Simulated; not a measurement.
Entries from a set of simulations; values are calculated unless marked as measured.

```xyz
34
Lattice="2.862 0.000 0.000 0.000 4.048 0.000 0.000 0.000 63.298" Properties=species:S:1:pos:R:3 subject="Current across vacuum gaps: Al(110) / 3.5 Å vacuum / Al(110) and others" method="plane-wave DFT, r2SCAN, PAW files; density and current solved under bias between two reservoirs (Landauer), atoms on ideal sites" program="unnamed code" settings_of_one_run="cutoff 500 eV, 7×5×1 k-mesh, Fermi-Dirac occupations, smearing width 0.1 eV, left face Al(110), right face Al(110), gap 3.5 A, plane to plane" cost="4 runs, 22 min in all on 8 threads of Intel Xeon 6975P-C (Granite Rapids), shared host (the runs of this entry)" notes="The program’s warnings: xc potential rough in thin density." i_v_at_0p25_v_gap_3p5_a="0.6769 G0 per cell" i_v_at_0p25_v_gap_4p5_a="0.2324 G0 per cell" i_v_at_0p25_v_gap_5p5_a="0.04256 G0 per cell" i_v_at_0p25_v_gap_6p5_a="0.005915 G0 per cell" decay_constant_beta_over_all_gaps="1.59 Å⁻¹" decay_constant_beta_between_the_two_widest_gaps="1.97 Å⁻¹" apparent_barrier_2beta_2_8m_from_the_widest_gaps="3.71 eV"
Al    0.000    0.000    7.000
Al    1.431    2.024    8.431
Al    0.000    0.000    9.862
Al    1.431    2.024   11.294
Al    0.000    0.000   12.725
Al    1.431    2.024   14.156
Al    0.000    0.000   15.587
Al    1.431    2.024   17.018
Al    0.000    0.000   18.449
Al    1.431    2.024   19.881
Al    0.000    0.000   21.312
Al    1.431    2.024   22.743
Al    0.000    0.000   24.174
Al    1.431    2.024   25.605
Al    0.000    0.000   27.036
Al    1.431    2.024   28.468
Al    0.000    0.000   29.899
Al    0.000    0.000   33.399
Al    1.431    2.024   34.830
Al    0.000    0.000   36.261
Al    1.431    2.024   37.692
Al    0.000    0.000   39.123
Al    1.431    2.024   40.555
Al    0.000    0.000   41.986
Al    1.431    2.024   43.417
Al    0.000    0.000   44.848
Al    1.431    2.024   46.279
Al    0.000    0.000   47.711
Al    1.431    2.024   49.142
Al    0.000    0.000   50.573
Al    1.431    2.024   52.004
Al    0.000    0.000   53.435
Al    1.431    2.024   54.866
Al    0.000    0.000   56.298
```

[Logs are printed without paths, hosts, clocks, repeated set-up lines and the standing remarks that a program may print on its own settings, such as how far it seeks lower states.]

[Hosts, paths, dates, database ids (printed as entryN), source tags and the programs' standing remarks are cut or masked in the printed files.]
